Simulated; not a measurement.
# Photoemission of amorphous ZnInGaO4, part 3 of 8

How wide do site differences make the core lines of amorphous ZnInGaO4? Spin–orbit coupling is left out of the bands throughout.

DFT, PBEsol, plane-wave PAW, scalar-relativistic; PAW set soft_1.

So far. Step 3 (Dynamics at 3000 K): Beyond half the shortest lattice vector, 4.1 Å, g(r) counts periodic images.

### 4. Dynamics at 1650 K

A short run with the thermostat set to 1650 K, starting from rest and too brief to equilibrate, lets it settle further; the cutoff and mesh are cut down, since only a plausible structure is wanted.

Input file input.yaml:

```yaml
crystal:
  lattice:
    - [8.1395259791, 0.0, 0.0]
    - [0.0, 8.1395259791, 0.0]
    - [0.0, 0.0, 8.1395259791]
  atoms:
    - { symbol: In, position: [0.873432214, 0.2584815777, 0.6775339137] }
    - { symbol: In, position: [0.0605461537, 0.7228253253, 0.1203919694] }
    - { symbol: In, position: [0.7020869054, 0.8625055148, 0.1945421393] }
    - { symbol: In, position: [0.4539868162, 0.838379883, 0.8471732714] }
    - { symbol: In, position: [0.2779587452, 0.9583332203, 0.2130560077] }
    - { symbol: In, position: [0.6189539789, 0.255845033, 0.3118257931] }
    - { symbol: Ga, position: [0.4776568694, 0.5012524452, 0.7158305076] }
    - { symbol: Ga, position: [0.2332259088, 0.2997772963, 0.4353636733] }
    - { symbol: Ga, position: [0.4219081306, 0.6232655798, 0.3967330166] }
    - { symbol: Ga, position: [0.7691616105, 0.919955576, 0.6698175314] }
    - { symbol: Ga, position: [0.1644836167, 0.5066516653, 0.7771224305] }
    - { symbol: Ga, position: [0.7768767182, 0.5658413975, -0.1182889457] }
    - { symbol: Zn, position: [0.8739321128, 0.6624255114, 0.3813677668] }
    - { symbol: Zn, position: [0.087588062, 0.9877457229, 0.8880995228] }
    - { symbol: Zn, position: [0.3896845598, 0.1574120681, 0.7905583756] }
    - { symbol: Zn, position: [0.4943508888, 0.9764619276, 0.4664964293] }
    - { symbol: Zn, position: [0.9751162018, 0.3265668482, 0.1436029919] }
    - { symbol: Zn, position: [0.3533345302, 0.4644978507, 0.0737977087] }
    - { symbol: O, position: [0.2818746656, 0.6215259725, 0.6469101883] }
    - { symbol: O, position: [0.5985764318, 0.5083681937, 0.4030461471] }
    - { symbol: O, position: [-0.0248278728, 1.0163357035, 0.6741993411] }
    - { symbol: O, position: [0.4110698098, 0.1845230739, 0.5187407341] }
    - { symbol: O, position: [1.0271584268, 0.8852089566, 0.261994347] }
    - { symbol: O, position: [0.8406806875, 0.6629122185, 0.7105445321] }
    - { symbol: O, position: [0.2819471973, 0.0184005123, 0.9655927691] }
    - { symbol: O, position: [0.6241776179, 0.3968080133, 0.0889298608] }
    - { symbol: O, position: [0.6891498687, 0.4113515529, 0.7274559223] }
    - { symbol: O, position: [0.7656868064, 0.0921794814, 0.4576470516] }
    - { symbol: O, position: [-0.048654788, 0.3751606774, 0.8906218254] }
    - { symbol: O, position: [0.8439028314, 0.8170472495, -0.0098726142] }
    - { symbol: O, position: [0.5392528627, 1.0368579722, 0.2487161947] }
    - { symbol: O, position: [0.0067712195, 0.6394255156, 0.608611103] }
    - { symbol: O, position: [0.2719331201, 0.4735884684, 0.2860438882] }
    - { symbol: O, position: [0.5864600573, 0.7876830338, 0.6298805834] }
    - { symbol: O, position: [1.130911394, 0.1728674975, 0.279734103] }
    - { symbol: O, position: [0.3256744389, 0.3842685055, 0.8237929323] }
    - { symbol: O, position: [0.9174401358, 0.5279767675, 1.2426080699] }
    - { symbol: O, position: [0.2166896041, 0.6464437497, 0.9385037923] }
    - { symbol: O, position: [1.0804378614, 0.3157228428, 0.5980350427] }
    - { symbol: O, position: [0.5787230623, 0.6256678896, -0.0906472053] }
    - { symbol: O, position: [0.4860199634, 0.7378374297, 0.1973852888] }
    - { symbol: O, position: [0.5803219559, 1.0502843889, -0.1935990566] }
kpoints:
  mp_grid: { grid: [1, 1, 1] }
scf:
  occupations: { method: fermi_dirac, width: 0.1 }
  n_extra_bands: 27
hamiltonian:
  xc: pbesol
  pseudopotentials: { kind: paw, paw: { folder: soft_1 }, xc_functional: pbe }
output:
  forces: true
basis:
  ecutwfc: 320
md:
  timestep: 1.5
  n_steps: 396
  ensemble: nvt_langevin
  temperature: 1650
  seed: 2
```

On the command line:

```
dft run input.yaml --threads 8 --pin off --max-ram 23552MiB --backend cpu --events-out ev --progress --plain --runs-dir out
```

Numbers of over 12 decimals in the logs are rounded to 6 here.

Log:

```text
[...]
Crystal: 42 atoms, lattice volume = 539.259 Å³
Basis set: ecut = 320 eV, 6979 PW (Γ), exchange–correlation on 96×96×96 points (8 copies of the dense FFT grid, shifted against one another)
Bands: 213, of which v1, the nominal top of the filled ones, is band 186 counted from 1 (185 counted from 0)
Symmetry: 1 space group operations
k-points: 1
[...]
SCF iter   1: F=—  HF=-88746.840514 eV  |F-HF|=—  |Δ(HF+E_count)|=         —  Δρ=1.26e-1  dr2=1.30e2  ethr=3.10e-3  ⟨swp⟩=5.0  Hψ=867  notcnv=0  defer=4
[...]
SCF iter  17: F=-88730.981137 eV  HF=-88730.981137 eV  |F-HF|=1.41e-9  |Δ(HF+E_count)|=   3.26e-9  Δρ=1.86e-6  dr2=1.34e-8  ethr=1.13e-11  ⟨swp⟩=3.0  Hψ=789  notcnv=0
SCF 1 converged in 17 iterations: F = -88730.981137 eV  dr2 = 1.34e-8
[...]
md step     0: t =     0.00 fs  T =     0.0 K  F+E_penalty+E_count = -88730.98113737 eV  E_kin = 0.000000 eV  (17 SCF iters)
[...]
SCF iter   9: F=-88731.330354 eV  HF=-88731.330354 eV  |F-HF|=5.15e-9  |Δ(HF+E_count)|=   1.33e-8  Δρ=1.57e-6  dr2=1.53e-8  ethr=1.13e-11  ⟨swp⟩=4.0  Hψ=689  notcnv=0
SCF 2 converged in 9 iterations: F = -88731.330354 eV  dr2 = 1.53e-8
md step     1: t =     1.50 fs  T =   124.3 K  F+E_penalty+E_count = -88731.33035410 eV  E_kin = 0.674550 eV  (9 SCF iters)
[...]
SCF iter  10: F=-88732.255332 eV  HF=-88732.255332 eV  |F-HF|=1.37e-8  |Δ(HF+E_count)|=   1.07e-8  Δρ=2.48e-6  dr2=3.15e-8  ethr=1.13e-11  ⟨swp⟩=4.0  Hψ=692  notcnv=0
SCF 3 converged in 10 iterations: F = -88732.255332 eV  dr2 = 3.15e-8
md step     2: t =     3.00 fs  T =   345.1 K  F+E_penalty+E_count = -88732.25533224 eV  E_kin = 1.873281 eV  (10 SCF iters)
[... from here on, the SCF cycles and remarks between the steps are left out ...]
md step     3: t =     4.50 fs  T =   632.9 K  F+E_penalty+E_count = -88733.53272882 eV  E_kin = 3.435927 eV  (11 SCF iters)
md step     4: t =     6.00 fs  T =   866.4 K  F+E_penalty+E_count = -88734.91838750 eV  E_kin = 4.703857 eV  (11 SCF iters)
md step     5: t =     7.50 fs  T =  1096.9 K  F+E_penalty+E_count = -88736.20517691 eV  E_kin = 5.955086 eV  (8 SCF iters)
md step     6: t =     9.00 fs  T =  1313.2 K  F+E_penalty+E_count = -88737.27314857 eV  E_kin = 7.129119 eV  (9 SCF iters)
md step     7: t =    10.50 fs  T =  1393.5 K  F+E_penalty+E_count = -88738.05001618 eV  E_kin = 7.565468 eV  (8 SCF iters)
md step     8: t =    12.00 fs  T =  1507.8 K  F+E_penalty+E_count = -88738.55581119 eV  E_kin = 8.185523 eV  (8 SCF iters)
md step     9: t =    13.50 fs  T =  1472.7 K  F+E_penalty+E_count = -88738.87617933 eV  E_kin = 7.994987 eV  (8 SCF iters)
md step    10: t =    15.00 fs  T =  1505.8 K  F+E_penalty+E_count = -88739.09218600 eV  E_kin = 8.174926 eV  (11 SCF iters)
md step    11: t =    16.50 fs  T =  1539.8 K  F+E_penalty+E_count = -88739.27048652 eV  E_kin = 8.359314 eV  (8 SCF iters)
md step    12: t =    18.00 fs  T =  1511.8 K  F+E_penalty+E_count = -88739.43619601 eV  E_kin = 8.207384 eV  (8 SCF iters)
md step    13: t =    19.50 fs  T =  1561.6 K  F+E_penalty+E_count = -88739.53115760 eV  E_kin = 8.477575 eV  (8 SCF iters)
md step    14: t =    21.00 fs  T =  1432.5 K  F+E_penalty+E_count = -88739.49734600 eV  E_kin = 7.777121 eV  (8 SCF iters)
md step    15: t =    22.50 fs  T =  1391.0 K  F+E_penalty+E_count = -88739.43563414 eV  E_kin = 7.551881 eV  (8 SCF iters)
md step    16: t =    24.00 fs  T =  1455.0 K  F+E_penalty+E_count = -88739.41383338 eV  E_kin = 7.899258 eV  (8 SCF iters)
md step    17: t =    25.50 fs  T =  1435.9 K  F+E_penalty+E_count = -88739.40537409 eV  E_kin = 7.795615 eV  (8 SCF iters)
md step    18: t =    27.00 fs  T =  1465.7 K  F+E_penalty+E_count = -88739.41981284 eV  E_kin = 7.957406 eV  (8 SCF iters)
md step    19: t =    28.50 fs  T =  1520.4 K  F+E_penalty+E_count = -88739.44990976 eV  E_kin = 8.253974 eV  (8 SCF iters)
md step    20: t =    30.00 fs  T =  1536.3 K  F+E_penalty+E_count = -88739.42543151 eV  E_kin = 8.340463 eV  (11 SCF iters)
md step    21: t =    31.50 fs  T =  1542.8 K  F+E_penalty+E_count = -88739.34065545 eV  E_kin = 8.375638 eV  (7 SCF iters)
md step    22: t =    33.00 fs  T =  1542.0 K  F+E_penalty+E_count = -88739.24195234 eV  E_kin = 8.371269 eV  (8 SCF iters)
md step    23: t =    34.50 fs  T =  1585.9 K  F+E_penalty+E_count = -88739.13242567 eV  E_kin = 8.609720 eV  (8 SCF iters)
md step    24: t =    36.00 fs  T =  1643.4 K  F+E_penalty+E_count = -88739.01304159 eV  E_kin = 8.921925 eV  (8 SCF iters)
md step    25: t =    37.50 fs  T =  1635.4 K  F+E_penalty+E_count = -88738.92450338 eV  E_kin = 8.878641 eV  (8 SCF iters)
md step    26: t =    39.00 fs  T =  1674.7 K  F+E_penalty+E_count = -88738.92391694 eV  E_kin = 9.091994 eV  (8 SCF iters)
md step    27: t =    40.50 fs  T =  1654.4 K  F+E_penalty+E_count = -88738.96211435 eV  E_kin = 8.981695 eV  (8 SCF iters)
md step    28: t =    42.00 fs  T =  1696.8 K  F+E_penalty+E_count = -88739.00745346 eV  E_kin = 9.211901 eV  (8 SCF iters)
md step    29: t =    43.50 fs  T =  1628.9 K  F+E_penalty+E_count = -88739.07693710 eV  E_kin = 8.842960 eV  (8 SCF iters)
md step    30: t =    45.00 fs  T =  1701.2 K  F+E_penalty+E_count = -88739.15850631 eV  E_kin = 9.235682 eV  (11 SCF iters)
md step    31: t =    46.50 fs  T =  1699.7 K  F+E_penalty+E_count = -88739.24623518 eV  E_kin = 9.227382 eV  (8 SCF iters)
md step    32: t =    48.00 fs  T =  1723.8 K  F+E_penalty+E_count = -88739.34663076 eV  E_kin = 9.358307 eV  (8 SCF iters)
md step    33: t =    49.50 fs  T =  1753.2 K  F+E_penalty+E_count = -88739.48424296 eV  E_kin = 9.517742 eV  (8 SCF iters)
md step    34: t =    51.00 fs  T =  1775.1 K  F+E_penalty+E_count = -88739.64946630 eV  E_kin = 9.637088 eV  (8 SCF iters)
md step    35: t =    52.50 fs  T =  1684.7 K  F+E_penalty+E_count = -88739.81467779 eV  E_kin = 9.146074 eV  (8 SCF iters)
md step    36: t =    54.00 fs  T =  1688.7 K  F+E_penalty+E_count = -88739.94315436 eV  E_kin = 9.167978 eV  (8 SCF iters)
md step    37: t =    55.50 fs  T =  1667.5 K  F+E_penalty+E_count = -88739.98746785 eV  E_kin = 9.052460 eV  (8 SCF iters)
md step    38: t =    57.00 fs  T =  1636.9 K  F+E_penalty+E_count = -88739.92735108 eV  E_kin = 8.886740 eV  (8 SCF iters)
md step    39: t =    58.50 fs  T =  1582.4 K  F+E_penalty+E_count = -88739.76123466 eV  E_kin = 8.590502 eV  (8 SCF iters)
[...]
md step    54: t =    81.00 fs  T =  1723.3 K  F+E_penalty+E_count = -88741.04445304 eV  E_kin = 9.355601 eV  (7 SCF iters)
md step    55: t =    82.50 fs  T =  1717.9 K  F+E_penalty+E_count = -88740.91246572 eV  E_kin = 9.326467 eV  (8 SCF iters)
md step    56: t =    84.00 fs  T =  1705.1 K  F+E_penalty+E_count = -88740.81926670 eV  E_kin = 9.256593 eV  (8 SCF iters)
md step    57: t =    85.50 fs  T =  1641.7 K  F+E_penalty+E_count = -88740.75063821 eV  E_kin = 8.912908 eV  (8 SCF iters)
md step    58: t =    87.00 fs  T =  1645.4 K  F+E_penalty+E_count = -88740.68707453 eV  E_kin = 8.932849 eV  (8 SCF iters)
md step    59: t =    88.50 fs  T =  1660.8 K  F+E_penalty+E_count = -88740.64374098 eV  E_kin = 9.016591 eV  (8 SCF iters)
md step    60: t =    90.00 fs  T =  1704.1 K  F+E_penalty+E_count = -88740.61129364 eV  E_kin = 9.251534 eV  (10 SCF iters)
md step    61: t =    91.50 fs  T =  1729.5 K  F+E_penalty+E_count = -88740.58058691 eV  E_kin = 9.389274 eV  (8 SCF iters)
md step    62: t =    93.00 fs  T =  1743.3 K  F+E_penalty+E_count = -88740.54664604 eV  E_kin = 9.464369 eV  (8 SCF iters)
md step    63: t =    94.50 fs  T =  1713.4 K  F+E_penalty+E_count = -88740.49643898 eV  E_kin = 9.301980 eV  (8 SCF iters)
md step    64: t =    96.00 fs  T =  1773.7 K  F+E_penalty+E_count = -88740.43679908 eV  E_kin = 9.629010 eV  (8 SCF iters)
md step    65: t =    97.50 fs  T =  1792.2 K  F+E_penalty+E_count = -88740.39694082 eV  E_kin = 9.729820 eV  (8 SCF iters)
SCF iter   1: F=—  HF=-88740.341661 eV  |F-HF|=—  |Δ(HF+E_count)|=         —  Δρ=5.64e-4  dr2=5.75e-4  ethr=1.93e-6  ⟨swp⟩=3.0  Hψ=615  notcnv=0  defer=17
[...]
SCF iter   8: F=-88740.341263 eV  HF=-88740.341263 eV  |F-HF|=3.41e-9  |Δ(HF+E_count)|=   1.24e-9  Δρ=1.26e-6  dr2=9.91e-9  ethr=1.13e-11  ⟨swp⟩=4.0  Hψ=648  notcnv=0
SCF 67 converged in 8 iterations: F = -88740.341263 eV  dr2 = 9.91e-9
md step    66: t =
```

It took 9.2 min on 8 threads of Arm Neoverse V1, shared host; peak memory 0.72 GiB; 63 min of CPU time.

Rows from the run:

```csv
time (fs),T (K),potential (meV/atom)
0.0,0,0.0
39.0,1675,-189.1
79.5,1832,-242.9
118.5,1684,-189.3
159.0,1451,-187.5
198.0,1547,-191.9
237.0,1765,-238.3
277.5,1914,-264.4
316.5,1467,-209.2
357.0,1297,-174.6
396.0,1893,-267.7
435.0,1795,-239.0
475.5,1801,-240.8
514.5,1820,-227.6
555.0,1458,-280.6
594.0,1438,-278.8
```

Mean square displacement at the end: In 0.95 Å², Ga 0.46 Å², Zn 1.2 Å², O 1.2 Å².

The pair distribution g(r) has structure finer than the step of the table below, so its rows give means over 0.2 Å, whole bins alone (the curve runs from 0.0356 to 5.66 Å). Peaks (Å: height): O–O 1.53: 0.446, 2.81: 3.01, 3.88: 1.15, 5.16: 1.13; O–In 2.10: 4.62, 4.02: 1.78, 4.45: 1.82, 4.95: 1.86; O–Ga 1.89: 6.75, 2.60: 1.24, 4.45: 1.95, 4.81: 1.90; In–In 3.10: 3.49, 3.38: 2.56, 4.24: 4.66, 5.09: 2.58; In–Ga 3.03: 2.28, 3.38: 3.66, 3.88: 2.22, 5.09: 1.94.

From the last frames. Pair distribution g(r) against r; means over each step:

```csv
r (Å),O–O,O–In,O–Ga,In–In,In–Ga
1.2,0,0,0,0,0
1.4,0.195,0,0,0,0
1.6,0.143,0,0.443,0,0
1.8,0,0.263,4.59,0,0
2.0,0,2.12,3.87,0,0
2.2,0,3.49,1.14,0,0
2.4,0.157,2.13,0.382,0,0
2.6,0.995,0.961,0.842,0,0
2.8,2.45,0.400,0.463,0,0.805
3.0,1.91,0.442,0.746,0.649,1.80
3.2,1.51,0.365,0.731,1.74,1.97
3.4,1.42,0.466,0.599,1.73,2.57
3.6,1.13,0.696,0.352,0.319,1.01
3.8,0.942,1.07,0.696,0,1.74
4.0,0.703,1.29,1.04,0.0879,0.736
4.2,0.723,1.01,1.45,3.11,0.485
4.4,0.684,1.35,1.72,1.05,0.361
4.6,0.688,1.19,1.14,0.321,0.707
4.8,0.815,1.11,1.61,0.725,0.477
5.0,0.773,1.31,0.903,1.78,1.19
5.2,0.948,1.02,0.995,1.25,1.43
5.4,1.13,1.03,0.784,0.695,0.984
```

Beyond half the shortest lattice vector, 4.1 Å, g(r) counts periodic images.

Numbers from this step:

* free energy: -88742.6901 eV
* energy at zero smearing: -88742.6876 eV
* smearing term TS: 0.005087 eV
* Fermi energy: 8.311 eV
* gap by band count: 1.334 eV

(Continued in part 4 of 8.)

[Logs are printed without paths, hosts, clocks, repeated set-up lines and the standing remarks that a program may print on its own settings, such as how far it seeks lower states.]

[Hosts, paths, dates, database ids (printed as entryN), source tags and the programs' standing remarks are cut or masked in the printed files.]

[Maps of the electrostatic potential energy from the program leave out the sawtooth potential of an applied field or a dipole correction, so their vacuum need not be flat; work functions include it.]
